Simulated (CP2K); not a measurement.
Two runs for the O K edge of formic acid dimer. Run A: CP2K XAS_TDP, all-electron GAPW, PBEh(45%), aug-cc-pVDZ, TDA, no relativity. Run B differs in one setting.

First lines with a strength over 0.0015. A:

```
                                  atom  energy (eV)  states  strength, one atom
O1 (bonded to C and H, gives 1 H bond)       529.85       1              0.0217
                                             532.89       1              0.0017
                                             533.46       1              0.0032
                                             534.24       2              0.0044
                                             534.80       1              0.0256
      O3 (bonded to C, takes 1 H bond)       527.81       1              0.0359
                                             533.07       1              0.0026
                                             533.25       1              0.0015
                                             533.98       1              0.0053
                                             534.34       1              0.0029
O4 (bonded to C and H, gives 1 H bond)       529.85       1              0.0217
                                             532.89       1              0.0017
                                             533.46       1              0.0032
                                             534.24       2              0.0043
                                             534.80       1              0.0256
      O6 (bonded to C, takes 1 H bond)       527.81       1              0.0359
                                             533.07       1              0.0026
                                             533.25       1              0.0015
                                             533.98       1              0.0053
                                             534.34       1              0.0029
```

B:

```
                                  atom  energy (eV)  states  strength, one atom
O1 (bonded to C and H, gives 1 H bond)       536.16       1              0.0253
                                             539.49       1              0.0059
                                             540.22       1              0.0115
                                             540.82       1              0.0448
                                             541.09       1              0.0049
      O3 (bonded to C, takes 1 H bond)       533.63       1              0.0408
                                             539.58       1              0.0021
                                             539.99       1              0.0073
                                             540.38       1              0.0018
                                             540.80       1              0.0130
O4 (bonded to C and H, gives 1 H bond)       536.16       1              0.0253
                                             539.49       1              0.0059
                                             540.22       1              0.0115
                                             540.82       1              0.0448
                                             541.09       1              0.0049
      O6 (bonded to C, takes 1 H bond)       533.63       1              0.0408
                                             539.58       1              0.0021
                                             539.99       1              0.0073
                                             540.38       1              0.0018
                                             540.80       1              0.0130
```

Question: Which was it: GW2X switched on, the basis, the functional, scalar relativity switched on?

The functional (functional from PBEh(45%) to PBEh(60%); the lines alone don't name the new value). A functional moves all lines by electronvolts and changes their spacings and strengths. Against PBEh(45%) in aug-cc-pVDZ, the leading lines move by +6.31 eV (O1, to 536.16), +5.82 eV (O3, to 533.63), +6.31 eV (O4, to 536.16) and +5.82 eV (O6, to 533.63); the strength of O1's goes from 0.0217 to 0.0253. The next line of O1 over the strength cut lies 3.33 eV higher, against 3.04.

Measured cost of the runs behind these results (CP2K, core-level spectrum, C2H4O4, 10 atoms, basis aug-cc-pVDZ), all on 2 threads of Arm Neoverse V2, shared host:

| level | wall time |
| --- | --- |
| PBEh(45%), all-electron | 61 s |
| PBEh(60%), all-electron | 61 s |

[Banner, clock and machine lines of the logs are left out without a mark of their own.]

[Logs are printed without paths, hosts, clocks, repeated set-up lines and the standing remarks that a program may print on its own settings, such as how far it seeks lower states.]

[Hosts, paths, dates, database ids (printed as entryN), source tags and the programs' standing remarks are cut or masked in the printed files.]
